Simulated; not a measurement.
# Generalised stacking fault on (111) (shuffle set) of a GaAs-GaSb solid solution (48 atoms): cheaper and dearer calculations compared

One fixed geometry of generalised stacking fault on (111) (shuffle set) of a GaAs-GaSb solid solution (48 atoms) is solved on a ladder of settings. A setting counts as converged where the r.m.s. difference of forces stays under 1 % of the r.m.s. force.

Program: an electronic-structure code. Level of theory: Kohn-Sham DFT, PBE, PAW (set soft_2), plane waves. Results are calculated unless marked as measured.

## (1) Set-up

The cell holds 48 atoms: 24 Ga, 10 Sb and 14 As. Its edges and angles: a = 8.267 Å, b = 7.159 Å, c = 20.354 Å, α = 90.0°, β = 84.2°, γ = 90.0°. It derives from GaAs and GaSb. Zinc-blende GaAs lattice (a = 5.8453 Å, the value set for the mixture), cell with z along [111], 2 x 1 x 2 periods; the third cell vector is tilted by 0.500 of 1/2[1-10] and lengthened by 0 Å, so the cell holds one fault (shuffle set); displaced by a Gaussian of 0.01 Å; 10 of 24 As sites given to Sb at random (lattice constant by Vegard's rule between GaAs and GaSb).

What the set-up can't give: The host structure and its lattice constant were typed by rule, without a check against the phase diagram. No spin–orbit coupling is included, so levels derived from the heavy atoms are approximate.

## (2) Plane-wave single point

This run is the reference for what follows, at a cutoff of 420 eV.

Input file input.yaml:

```yaml
crystal:
  lattice:
    - [8.2665, 0.0, 0.0]
    - [0.0, 7.159, 0.0]
    - [2.06663, 0.0, 20.24871]
  atoms:
    - { symbol: Ga, position: [0.51731, 0.49949, 0.93768] }
    - { symbol: Sb, position: [0.73372, 0.4992, 0.06321] }
    - { symbol: Ga, position: [0.72393, 0.83, 0.10396] }
    - { symbol: As, position: [0.69136, 0.83388, 0.2295] }
    - { symbol: Ga, position: [0.01656, 0.49954, 0.93758] }
    - { symbol: As, position: [0.23529, 0.4992, 0.06177] }
    - { symbol: Ga, position: [0.22416, 0.82928, 0.10454] }
    - { symbol: As, position: [0.19277, 0.834, 0.22878] }
    - { symbol: Ga, position: [0.2653, 0.99956, 0.93837] }
    - { symbol: As, position: [0.48478, 0.99925, 0.06255] }
    - { symbol: Ga, position: [0.47517, 0.33332, 0.10376] }
    - { symbol: As, position: [0.44361, 0.3356, 0.22934] }
    - { symbol: Ga, position: [0.43111, 0.66593, 0.2709] }
    - { symbol: As, position: [0.40056, 0.66478, 0.39516] }
    - { symbol: Ga, position: [0.68419, 0.16793, 0.27045] }
    - { symbol: Sb, position: [0.65222, 0.16633, 0.39564] }
    - { symbol: Ga, position: [0.6383, 0.49978, 0.43723] }
    - { symbol: Sb, position: [0.61075, 0.49925, 0.56253] }
    - { symbol: Ga, position: [0.60222, 0.83457, 0.6035] }
    - { symbol: Sb, position: [0.56716, 0.83417, 0.7283] }
    - { symbol: Ga, position: [0.76762, 0.99944, 0.93813] }
    - { symbol: Sb, position: [0.98428, 0.00078, 0.06254] }
    - { symbol: Ga, position: [0.97242, 0.33452, 0.10452] }
    - { symbol: As, position: [0.94271, 0.33382, 0.22945] }
    - { symbol: Ga, position: [0.93414, 0.6683, 0.26992] }
    - { symbol: Sb, position: [0.90091, 0.66748, 0.3962] }
    - { symbol: Ga, position: [0.17936, 0.16454, 0.27121] }
    - { symbol: As, position: [0.15304, 0.16734, 0.3957] }
    - { symbol: Ga, position: [0.14085, 0.5001, 0.43672] }
    - { symbol: As, position: [0.10997, 0.50078, 0.56304] }
    - { symbol: Ga, position: [0.09997, 0.8358, 0.60407] }
    - { symbol: As, position: [0.06799, 0.83168, 0.72965] }
    - { symbol: Ga, position: [0.39118, 0.99942, 0.43695] }
    - { symbol: As, position: [0.35879, 0.00019, 0.56227] }
    - { symbol: Ga, position: [0.34875, 0.33277, 0.604] }
    - { symbol: As, position: [0.31801, 0.33311, 0.72967] }
    - { symbol: Ga, position: [0.30553, 0.66692, 0.77153] }
    - { symbol: Sb, position: [0.27632, 0.66746, 0.89552] }
    - { symbol: Ga, position: [0.5582, 0.16802, 0.77052] }
    - { symbol: Sb, position: [0.52518, 0.16664, 0.89623] }
    - { symbol: Ga, position: [0.8898, 0.99782, 0.43705] }
    - { symbol: Sb, position: [0.85869, 0.0022, 0.56253] }
    - { symbol: Ga, position: [0.85102, 0.33333, 0.60397] }
    - { symbol: As, position: [0.81669, 0.33141, 0.72925] }
    - { symbol: Ga, position: [0.80938, 0.66722, 0.77169] }
    - { symbol: As, position: [0.77364, 0.66543, 0.89609] }
    - { symbol: Ga, position: [0.05699, 0.16662, 0.77061] }
    - { symbol: Sb, position: [0.02782, 0.16416, 0.8957] }
kpoints:
  mp_grid: { grid: [2, 2, 1] }
hamiltonian:
  xc: pbe
scf:
  occupations: { method: fermi_dirac, width: 0.05 }
output:
  forces: true
  stress: true
  populations: true
  dos:
    method: { smearing: { sigma: 0.08 } }
    de: 0.1
    projected: { site_lists: { As: [As], Ga: [Ga], Sb: [Sb] } }
  eigenvalues: true
  write_density: true
  write_potential: true
  volumetric_format: npy
```

On the command line:

```
$ dft run input.yaml --threads 4 --pin off --max-ram 8192MiB --backend cpu --events-out ev --progress --plain --runs-dir out
```

Numbers of over 12 decimals in the logs are rounded to 6 here.

The log of the run:

```text
Engine: dft, aarch64-unknown-linux-gnu
Pseudopotentials: kind: paw
Pseudopotential: Ga, paw, valence charge 13, recommended cutoff 420 eV (normal), Ga.paw
Pseudopotential: Sb, paw, valence charge 15, recommended cutoff 420 eV (normal), Sb.paw
Pseudopotential: As, paw, valence charge 15, recommended cutoff 420 eV (normal), As.paw
[... 5 lines on functional and potentials left out ...]
Crystal: 48 atoms, lattice volume = 1198.316 Å³
Basis set: ecut = 420 eV, 23361 PW (Γ), exchange–correlation on 120×96×288 points (8 copies of the dense FFT grid, shifted against one another)
Bands: 404, of which v1, the nominal top of the filled ones, is band 336 counted from 1 (335 counted from 0)
Symmetry: 1 space group operations
Space group: P1 (ITA 1), of the structure as read, at distance tolerance 1.1e-4 Å
k-points: 4
[... 7 lines on functional and potentials left out ...]
Initial density: superposition of atomic densities (neutral atoms: chi_scale 0, normalization atom), corrected by the library's trained network
Initial wavefunctions: pseudopotential atomic-orbital guess
Functional: x = pbe(κ = 0.804, μ = 0.219515), c = pbe(β = 0.066725)
SCF iter   1: F=—  HF=-223628.050873 eV  |F-HF|=—  |Δ(HF+E_count)|=         —  Δρ=2.10e-3  dr2=1.09e-1  ethr=1.77e-3  ⟨swp⟩=6.0  Hψ=5872  notcnv=0  defer=21
preconditioner: auto → LDOS  [metal: Δε(μ)=0.046 eV  Ē_g=14.065 eV  σ=0.050 eV  W_gap=0.23  n_scr=312 (ndim 8)  ℏωp=22.3 eV  f_vac=0.077  D(μ)=12.61/eV (n_scr^D=56)  β→1.0]
SCF iter   2: F=—  HF=-223628.008185 eV  |F-HF|=—  |Δ(HF+E_count)|=   4.27e-2  Δρ=1.31e-3  dr2=2.91e-2  ethr=1.61e-5  ⟨swp⟩=2.0  Hψ=2968  notcnv=0  defer=213
SCF iter   3: F=—  HF=-223628.000552 eV  |F-HF|=—  |Δ(HF+E_count)|=   7.63e-3  Δρ=5.93e-4  dr2=6.21e-3  ethr=4.33e-6  ⟨swp⟩=2.0  Hψ=2457  notcnv=0  defer=213
SCF iter   4: F=—  HF=-223627.997590 eV  |F-HF|=—  |Δ(HF+E_count)|=   2.96e-3  Δρ=1.49e-4  dr2=9.39e-4  ethr=9.24e-7  ⟨swp⟩=2.0  Hψ=2269  notcnv=0  defer=213
SCF iter   5: F=—  HF=-223627.997441 eV  |F-HF|=—  |Δ(HF+E_count)|=   1.49e-4  Δρ=6.43e-5  dr2=1.91e-4  ethr=1.40e-7  ⟨swp⟩=2.0  Hψ=2453  notcnv=0  defer=213
SCF iter   6: F=—  HF=-223627.997417 eV  |F-HF|=—  |Δ(HF+E_count)|=   2.44e-5  Δρ=2.08e-5  dr2=2.01e-5  ethr=2.84e-8  ⟨swp⟩=2.0  Hψ=2429  notcnv=0  defer=213
SCF iter   7: F=—  HF=-223627.997569 eV  |F-HF|=—  |Δ(HF+E_count)|=   1.53e-4  Δρ=8.57e-6  dr2=2.50e-6  ethr=2.98e-9  ⟨swp⟩=2.0  Hψ=2433  notcnv=0  defer=213
SCF iter   8: F=—  HF=-223627.997569 eV  |F-HF|=—  |Δ(HF+E_count)|=   9.54e-8  Δρ=3.09e-6  dr2=3.75e-7  ethr=3.72e-10  ⟨swp⟩=2.0  Hψ=2377  notcnv=0  defer=213
SCF iter   9: F=-223627.997569 eV  HF=-223627.997569 eV  |F-HF|=3.33e-8  |Δ(HF+E_count)|=   3.16e-8  Δρ=1.13e-6  dr2=4.68e-8  ethr=1.49e-11  ⟨swp⟩=14.5  Hψ=12778  notcnv=0
SCF 1 converged in 9 iterations: F = -223627.997569 eV  dr2 = 4.68e-8
  greatest PAW one-centre occupation: 0.999 electrons in one spin orbital (limit 2), on the As atom at site 45 (counted from 0), in its partial waves of l = 2
SCF converged after 9 iterations
Free energy (F): -223627.997569 eV
Harris-Foulkes:  -223627.997569 eV  (|F-HF|=3.33e-8)
Internal energy: -223627.897501 eV  (E = F + TS)
E sigma→0 (E₀):  -223627.947535 eV
Entropy (-TS):   -0.100069 eV (-2.085 meV/atom)
Fermi energy:    8.031350 eV
--- Per-component energies (eV) ---
  E_band       = -6972.945851
  E_kinetic    = 6301.854623
  E_local      = -93698.340061  (includes V_loc(G=0)·N_el)
  E_nonlocal   = 4429.745312
  E_hartree    = 45515.573477
  E_xc         = -4151.472412
  E_vxc        = -3463.576935  (∫ρ·V_xc dr)
  E_paw        = -119182.346348  (= ΣΔE_a)
  E_vpaw       = -11573.778806  (= ΣTr[D̂ρ^β])
  E_aug_tail   = -0.002624  (compensation charges beyond the density's cutoff)
  E_ewald      = -62842.909468
  E_smearing   = -0.100069  (= −TS)
  E_closure    = 0.000000  (closes the sum)
  Σ components = -223627.997569   (vs F -223627.997569, Δ=0.00e0)
--- Forces (eV/Å), atoms counted from 1 ---
  atom   1  Ga     0.74940538     0.48614745     0.72876943
  atom   2  Sb     0.05657325    -0.01574631    -1.38450845
  atom   3  Ga    -1.01325288     0.76018857     0.95699294
  atom   4  As     0.07462969     0.00329377     0.07789470
  atom   5  Ga    -1.03971246     0.37524873     0.72100759
  atom   6  As     0.04615004    -0.11430168    -0.15519376
  atom   7  Ga     0.96587054    -0.56753409     0.41204696
  atom   8  As     0.06342965    -0.04376505     0.19136704
  atom   9  Ga     0.13446765    -0.10140543     1.18048824
  atom  10  As    -0.07181159    -0.09070767    -0.13715147
  atom  11  Ga    -1.24176969    -0.86468624     0.69645526
  atom  12  As    -0.11891034    -0.20250975     0.09817775
  atom  13  Ga     0.00958427     0.02073263    -0.09702095
  atom  14  As    -0.03498318     0.12315358     0.17287435
[...]
atom  47  Ga    -0.01035320     0.07827999    -1.25188345
  atom  48  Sb    -0.11091045     0.36544736    -0.15665566
  max |Σ_I F_I| component: 3.89e-5 eV/Å
--- Stress (GPa, compression-positive) ---
        3.595599      -0.030762       0.094345
       -0.030762       3.313023      -0.711163
        0.094345      -0.711163       3.558052
  P = ⅓ Tr σ = 3.4889 GPa (34.889 kbar)
--- Band table (eV) ---
  k-point 0: bands = ["-27.4191", "-27.4113", "-27.4054", "-27.3930", [... 388 levels ...], "12.6811", "12.7383", "12.9230", "13.0234", "13.0516", "13.1660", "13.1787", "13.2264", "13.2454", "13.3925", "13.4355", "13.5670"]
[...]
--- Löwdin populations: 48 sites ---
  site symbol       q [e]
     0     Ga     13.1126
     1     Sb     14.6956
     2     Ga     13.1372
[...]
47     Sb     14.5753
  spilling = 0.001601 (of n_electrons = 672.000000)
```

It took 95 s on 4 threads of Arm Neoverse V1, shared host; peak memory 5.2 GiB; 6.2 min of CPU time.

The program notes that it cut back its work space to fit the memory limit.

The run gave:

* free energy: -223627.9976 eV
* free energy per atom: -4658.9166 eV/atom
* SCF cycles: 9
* pressure: 3.489 GPa
* r.m.s. force component: 0.5407 eV/Å
* longest force: 1.666 eV/Å
* Fermi energy: 8.031 eV
* levels partly filled by over 2 per cent: 10
* spilling of the projection: 0.001601

The r.m.s. force component of 0.54 eV/Å and the pressure of 3.5 GPa set the scale for the differences below.

## (3) Cutoff 350 eV

The basis is cut, and this run measures the price in accuracy. It goes from 420 to 350 eV.

input.yaml, the sections that differ from step 2:

```yaml
output:
  forces: true
  stress: true
  populations: intrinsic
  dos:
    method: { smearing: { sigma: 0.15 } }
    de: 0.1
    projected: { site_lists: { As: [As], Ga: [Ga], Sb: [Sb] } }
  eigenvalues: true
basis:
  ecutwfc: "350 eV"
# crystal, kpoints, hamiltonian, scf: as in step 2
```

The log of the run:

```text
Warning: basis.ecutwfc = 350 eV is below the records' recommended 420 eV, and the density's cutoff is lower with it unless basis.ecutrho_ratio is high enough to keep the records' density cutoff: compare with a run at a higher cutoff
[...]
Crystal: 48 atoms, lattice volume = 1198.316 Å³
Basis set: ecut = 350 eV, 17829 PW (Γ), exchange–correlation on 108×90×250 points (8 copies of the dense FFT grid, shifted against one another)
Bands: 404, of which v1, the nominal top of the filled ones, is band 336 counted from 1 (335 counted from 0)
Symmetry: 1 space group operations
[...]
k-points: 4
[...]
SCF iter   1: F=—  HF=-223627.784302 eV  |F-HF|=—  |Δ(HF+E_count)|=         —  Δρ=2.15e-3  dr2=1.10e-1  ethr=1.77e-3  ⟨swp⟩=6.0  Hψ=5857  notcnv=0  defer=29
[...]
SCF iter   8: F=—  HF=-223627.732549 eV  |F-HF|=—  |Δ(HF+E_count)|=   4.04e-8  Δρ=2.78e-6  dr2=2.98e-7  ethr=3.06e-10  ⟨swp⟩=2.0  Hψ=2203  notcnv=0  defer=213
SCF iter   9: F=-223627.732549 eV  HF=-223627.732549 eV  |F-HF|=2.37e-8  |Δ(HF+E_count)|=   2.96e-8  Δρ=9.99e-7  dr2=3.37e-8  ethr=1.49e-11  ⟨swp⟩=10.8  Hψ=8258  notcnv=0
SCF 1 converged in 9 iterations: F = -223627.732549 eV  dr2 = 3.37e-8
[...]
SCF converged after 9 iterations
Free energy (F): -223627.732549 eV
[...]
Internal energy: -223627.632288 eV  (E = F + TS)
E sigma→0 (E₀):  -223627.682419 eV
Entropy (-TS):   -0.100261 eV (-2.089 meV/atom)
Fermi energy:    8.032324 eV
[...]
Σ components = -223627.732549   (vs F -223627.732549, Δ=0.00e0)
--- Forces (eV/Å), atoms counted from 1 ---
  atom   1  Ga     0.75004968     0.48647765     0.73226368
  atom   2  Sb     0.05639918    -0.01553442    -1.38876553
  atom   3  Ga    -1.01386179     0.76111223     0.95631586
  atom   4  As     0.07440323     0.00336867     0.07774937
[...]
atom  48  Sb    -0.11105702     0.36513030    -0.15504856
  max |Σ_I F_I| component: 4.01e-5 eV/Å
--- Stress (GPa, compression-positive) ---
        3.659440      -0.031165       0.093803
       -0.031165       3.372406      -0.710713
        0.093803      -0.710713       3.613722
  P = ⅓ Tr σ = 3.5485 GPa (35.485 kbar)
--- Band table (eV) ---
[...]
--- intrinsic populations: 48 sites ---
  site symbol       q [e]
     0     Ga     13.1451
     1     Sb     14.7172
     2     Ga     13.1698
[...]
47     Sb     14.5916
  spilling = -0.000000 (of n_electrons = 672.000000)
```

Run time: 71 s. Hardware: 4 threads; peak memory 6.1 GiB; 4.6 min of CPU time.

The program notes that the cutoff lies under the one recommended for these potentials.

Forces differ from the reference by 1.0 meV/Å r.m.s., 0.19 % of their size, well within a tolerance of 1 %; the energy by +5.5 meV/atom and the pressure by +0.060 GPa.

## (4) Cutoff 600 eV

A higher cutoff tests whether the basis of the reference is converged. It goes from 420 to 600 eV.

input.yaml, as its differences from that of step 3:

```diff
@@ -18,3 +18,3 @@
   dos:
-    method: { smearing: { sigma: 0.15 } }
+    method: { smearing: { sigma: 0.08 } }
     de: 0.1
@@ -23,2 +23,2 @@
 basis:
-  ecutwfc: "350 eV"
+  ecutwfc: "600 eV"
```

The log of the run:

```text
[...]
Crystal: 48 atoms, lattice volume = 1198.316 Å³
Basis set: ecut = 600 eV, 39971 PW (Γ), exchange–correlation on 144×120×360 points (8 copies of the dense FFT grid, shifted against one another)
Bands: 404, of which v1, the nominal top of the filled ones, is band 336 counted from 1 (335 counted from 0)
Symmetry: 1 space group operations
[...]
k-points: 4
[...]
SCF iter   1: F=—  HF=-223628.115725 eV  |F-HF|=—  |Δ(HF+E_count)|=         —  Δρ=2.18e-3  dr2=1.10e-1  ethr=1.77e-3  ⟨swp⟩=6.0  Hψ=5895  notcnv=0  defer=17
[...]
SCF iter   8: F=—  HF=-223628.062025 eV  |F-HF|=—  |Δ(HF+E_count)|=   3.23e-8  Δρ=3.07e-6  dr2=3.78e-7  ethr=3.88e-10  ⟨swp⟩=2.0  Hψ=2377  notcnv=0  defer=213
SCF iter   9: F=-223628.062025 eV  HF=-223628.062025 eV  |F-HF|=3.12e-8  |Δ(HF+E_count)|=   3.68e-8  Δρ=1.11e-6  dr2=4.38e-8  ethr=1.49e-11  ⟨swp⟩=10.8  Hψ=8073  notcnv=0
SCF 1 converged in 9 iterations: F = -223628.062025 eV  dr2 = 4.38e-8
[...]
SCF converged after 9 iterations
Free energy (F): -223628.062025 eV
[...]
Internal energy: -223627.962000 eV  (E = F + TS)
E sigma→0 (E₀):  -223628.012013 eV
Entropy (-TS):   -0.100025 eV (-2.084 meV/atom)
Fermi energy:    8.031031 eV
[...]
Σ components = -223628.062025   (vs F -223628.062025, Δ=0.00e0)
--- Forces (eV/Å), atoms counted from 1 ---
  atom   1  Ga     0.74934811     0.48606843     0.72887670
  atom   2  Sb     0.05659402    -0.01584833    -1.38445986
  atom   3  Ga    -1.01321761     0.76036643     0.95688215
  atom   4  As     0.07463617     0.00328289     0.07789834
[...]
atom  48  Sb    -0.11090335     0.36553583    -0.15679805
  max |Σ_I F_I| component: 4.33e-5 eV/Å
--- Stress (GPa, compression-positive) ---
        3.595170      -0.030721       0.094209
       -0.030721       3.311989      -0.711166
        0.094209      -0.711166       3.556675
  P = ⅓ Tr σ = 3.4879 GPa (34.879 kbar)
--- Band table (eV) ---
[...]
--- intrinsic populations: 48 sites ---
  site symbol       q [e]
     0     Ga     13.1448
     1     Sb     14.7176
     2     Ga     13.1695
[...]
47     Sb     14.5919
  spilling = -0.000000 (of n_electrons = 672.000000)
```

Elapsed: 2.6 min, on 4 threads; peak memory 6.2 GiB; 9.9 min of CPU time.

Forces differ from the reference by 0.069 meV/Å r.m.s., 0.013 % of their size, well within a tolerance of 1 %; the energy by -1.3 meV/atom. It took 2.6 min and 9 cycles; the reference's time can't be set against it, since the two runs asked for unlike analyses.

## (5) K-mesh 3×3×2

Large cells are often run on few k-points; this run checks whether the reference had enough.

input.yaml, the sections that differ from step 4:

```yaml
kpoints:
  mp_grid: { grid: [3, 3, 2] }
output:
  forces: true
  stress: true
  populations: true
  dos:
    method: { smearing: { sigma: 0.1 } }
    de: 0.1
    projected: { site_lists: { As: [As], Ga: [Ga], Sb: [Sb] } }
  eigenvalues: true
# crystal, hamiltonian, scf: as in step 4
# basis: removed
```

The log of the run:

```text
[...]
Crystal: 48 atoms, lattice volume = 1198.316 Å³
Basis set: ecut = 420 eV, 23361 PW (Γ), exchange–correlation on 120×96×288 points (8 copies of the dense FFT grid, shifted against one another)
Bands: 404, of which v1, the nominal top of the filled ones, is band 336 counted from 1 (335 counted from 0)
Symmetry: 1 space group operations
[...]
k-points: 10 of 18 (time reversal used)
[...]
SCF iter   1: F=—  HF=-223628.952123 eV  |F-HF|=—  |Δ(HF+E_count)|=         —  Δρ=2.15e-3  dr2=1.54e-1  ethr=1.77e-3  ⟨swp⟩=6.0  Hψ=14689  notcnv=0  defer=5
[...]
SCF iter   8: F=—  HF=-223628.893369 eV  |F-HF|=—  |Δ(HF+E_count)|=   2.82e-7  Δρ=2.79e-6  dr2=1.21e-7  ethr=1.42e-10  ⟨swp⟩=2.0  Hψ=6012  notcnv=0  defer=551
SCF iter   9: F=-223628.893369 eV  HF=-223628.893369 eV  |F-HF|=1.51e-8  |Δ(HF+E_count)|=   5.61e-8  Δρ=9.66e-7  dr2=2.39e-8  ethr=1.49e-11  ⟨swp⟩=10.2  Hψ=19139  notcnv=0
SCF 1 converged in 9 iterations: F = -223628.893369 eV  dr2 = 2.39e-8
[...]
SCF converged after 9 iterations
Free energy (F): -223628.893369 eV
[...]
Internal energy: -223628.842349 eV  (E = F + TS)
E sigma→0 (E₀):  -223628.867859 eV
Entropy (-TS):   -0.051020 eV (-1.063 meV/atom)
Fermi energy:    8.070839 eV
[...]
Σ components = -223628.893369   (vs F -223628.893369, Δ=0.00e0)
--- Forces (eV/Å), atoms counted from 1 ---
  atom   1  Ga     0.76445930     0.48254091     0.77509717
  atom   2  Sb     0.01190720    -0.02080513    -1.43354135
  atom   3  Ga    -1.00707765     0.73673824     1.00401309
  atom   4  As     0.05256777    -0.00574996     0.05155271
[...]
atom  48  Sb    -0.10834940     0.33698210    -0.14265222
  max |Σ_I F_I| component: 3.23e-5 eV/Å
--- Stress (GPa, compression-positive) ---
        2.853357       0.056603      -0.091767
        0.056603       3.574211      -0.768998
       -0.091767      -0.768998       3.698005
  P = ⅓ Tr σ = 3.3752 GPa (33.752 kbar)
--- Band table (eV; the first three rows and the last of 10) ---
[...]
--- Löwdin populations: 48 sites ---
  site symbol       q [e]
     0     Ga     13.1078
     1     Sb     14.7066
     2     Ga     13.1334
[...]
47     Sb     14.5729
  spilling = 0.001594 (of n_electrons = 672.000000)
```

Elapsed: 7.1 min, on 4 threads; peak memory 4.8 GiB; 27 min of CPU time.

Forces differ from the reference by 21 meV/Å r.m.s., 3.9 % of their size, over a tolerance of 1 %; the energy by -19 meV/atom and the pressure by -0.11 GPa. It took 7.1 min and 9 cycles; the reference's time can't be set against it, since the two runs asked for unlike analyses. This is the tighter run, so the reference isn't converged in this setting (nor is this run shown to be).

(Part 1 of 3 ends here.)

[Logs are printed without paths, hosts, clocks, repeated set-up lines and the standing remarks that a program may print on its own settings, such as how far it seeks lower states.]

[Hosts, paths, dates, database ids (printed as entryN), source tags and the programs' standing remarks are cut or masked in the printed files.]
